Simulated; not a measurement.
# Twisted h-SiC/h-AlN monolayer on bilayer: a series in twist angle

How do forces, levels, charges and cost change with the twist angle, which sets the moiré cell and the mix of stacking registries?

Computed with an electronic-structure code: Kohn-Sham DFT, PBEsol, PAW (set soft_2). Every run is a single point, with the atoms held where the recipe put them (cutoff of the plane-wave runs 420 eV, gaussian smearing of 0.025 eV).

First member: h-SiC (a = 3.1 Å) under h-AlN (a = 3.13 Å), monolayer on bilayer, commensurate cell of 31 unit cells a layer, twist 17.90 deg, both strained to the mean lattice constant; facing planes 3.19, 3.39 Å apart; 12 Å of vacuum; layers as built, displaced by a Gaussian of 0.01 Å.

Last member: h-SiC (a = 3.1 Å) under h-AlN (a = 3.13 Å), monolayer on bilayer, commensurate cell of 61 unit cells a layer, twist 52.66 deg, both strained to the mean lattice constant; facing planes 3.19, 3.39 Å apart; 12 Å of vacuum; layers as built, displaced by a Gaussian of 0.01 Å.

The members:

```
twist angle (°)  reduced formula  atoms  valence electrons  k-mesh              basis
          17.90         AlSi2C2N    186                744   1×1×1        plane waves
          27.80         AlSi2C2N     78                312   1×1×1        plane waves
          38.21         AlSi2C2N     42                168   2×2×1        plane waves
          46.83         AlSi2C2N    114                456   1×1×1        plane waves
          50.57         AlSi2C2N    222                888   1×1×1        plane waves
          52.66         AlSi2C2N    366               1464   1×1×1  support functions
```

The input of the first member, without its atom lines; other members have their own cell and atoms, and may differ in mesh, basis and outputs:

```yaml
crystal:
  lattice:
    - [17.3436, 0.0, 0.0]
    - [-8.6718, 15.02, 0.0]
    - [0.0, 0.0, 18.58]
  atoms:
    [... 186 lines ...]
kpoints:
  mp_grid: { grid: [1, 1, 1] }
hamiltonian:
  xc: pbesol
scf:
  occupations: { method: gaussian, width: 0.025 }
output:
  forces: true
  populations: intrinsic
  dos:
    method: { smearing: { sigma: 0.15 } }
    de: 0.1
    projected:
      site_lists:
        Al: [Al]
        C: [C]
        "N": ["N"]
        Si: [Si]
        layer_1: [0, 1, 2, 3, 4, 5, 6, 7, 8, 9, 10, 11, 12, 13, 14, 15, 16, 17, 18, 19, 20, 21, 22, 23, 24, 25, 26, 27, 28, 29, 30, 31, 32, 33, 34, 35, 36, 37, 38, 39, 40, 41, 42, 43, 44, 45, 46, 47, 48, 49, 50, 51, 52, 53, 54, 55, 56, 57, 58, 59, 60, 61]
        layer_2: [62, 63, 64, 65, 66, 67, 68, 69, 70, 71, 72, 73, 74, 75, 76, 77, 78, 79, 80, 81, 82, 83, 84, 85, 86, 87, 88, 89, 90, 91, 92, 93, 94, 95, 96, 97, 98, 99, 100, 101, 102, 103, 104, 105, 106, 107, 108, 109, 110, 111, 112, 113, 114, 115, 116, 117, 118, 119, 120, 121, 122, 123]
        layer_3: [124, 125, 126, 127, 128, 129, 130, 131, 132, 133, 134, 135, 136, 137, 138, 139, 140, 141, 142, 143, 144, 145, 146, 147, 148, 149, 150, 151, 152, 153, 154, 155, 156, 157, 158, 159, 160, 161, 162, 163, 164, 165, 166, 167, 168, 169, 170, 171, 172, 173, 174, 175, 176, 177, 178, 179, 180, 181, 182, 183, 184, 185]
  eigenvalues: true
  write_density: true
  write_potential: true
  volumetric_format: npy
```

**Question.** How do the results, the time and the memory go along the series?

Results; charges are mean intrinsic-atomic-orbital charges in e:

```
twist angle (°)  r.m.s. force (eV/Å)  gap (eV)  q(Al)   q(C)   q(N)
          17.90                0.317                1.94  +1.11  -1.04  -1.13
          27.80                0.320                2.05  +1.12  -1.04  -1.14
          38.21                0.295                1.83  +1.12  -1.04  -1.13
          46.83                0.323                2.32  +1.11  -1.04  -1.13
          50.57                0.314                2.00  +1.12  -1.04  -1.13
          52.66                0.326                1.82      -      -      -
```

The gap is that between the highest filled and lowest empty Kohn-Sham level on the run's k-points; surface or edge levels can set it, and semilocal functionals tend to put gaps under measured ones.

Bonds in each cell, which the recipe sets and DFT didn't move; cutoffs follow each cell's own g(r) within set bounds (mean length in Å, and neighbours of the second kind about the first):

```
twist angle (°)  C-Si length  C-Si count  Al-N length  Al-N count
          17.90        1.799        3.00        1.799        3.00
          27.80        1.799        3.00        1.799        3.00
          38.21        1.799        3.00        1.799        3.00
          46.83        1.799        3.00        1.799        3.00
          50.57        1.799        3.00        1.799        3.00
          52.66        1.799        3.00        1.799        3.00
```

Cost on 8 threads of Arm Neoverse V1, shared host:

```
twist angle (°)  atoms              basis  k-mesh  SCF cycles     time  host memory (GiB)  Δ force from the first basis (meV/Å)
          17.90    186        plane waves   1×1×1           9     91 s                6.8                                     -
          17.90    186  support functions   1×1×1          14  2.8 min                8.0                                  0.23
          27.80     78        plane waves   1×1×1           9     13 s                2.0                                     -
          27.80     78  support functions   1×1×1          14     59 s                3.8                                  0.20
          38.21     42        plane waves   2×2×1           9     11 s                3.1                                     -
          38.21     42  support functions   2×2×1          14     53 s                2.7                                  0.22
          46.83    114        plane waves   1×1×1           9     26 s                3.3                                     -
          46.83    114  support functions   1×1×1          14  1.9 min                5.7                                  0.23
          50.57    222        plane waves   1×1×1           9  2.4 min                8.7                                     -
          50.57    222  support functions   1×1×1          14  3.2 min                7.9                                  0.30
          52.66    366  support functions   1×1×1          19  7.4 min                 12                                     -
```

Times include the outputs that each run asked for, on hosts shared with other jobs.

**Reading.** The gap is lowest at 52.7° (1.82 eV) and highest at 46.8° (2.32 eV), with no steady trend; each angle folds other k-points onto its coarse mesh, so sampling can make such differences. Support functions take 1.4 to 4.7 times the wall time of plane waves (the times hold unlike extra outputs; shared hosts, so rough).

Caveats: Beside vacuum, support functions can miss their usual error bounds without a warning. Slabs that bear a dipole have periodic images along the normal, so a spurious field crosses the vacuum. The random displacements of the recipe add to the forces of every member.

[Logs are printed without paths, hosts, clocks, repeated set-up lines and the standing remarks that a program may print on its own settings, such as how far it seeks lower states.]

[Hosts, paths, dates, database ids (printed as entryN), source tags and the programs' standing remarks are cut or masked in the printed files.]
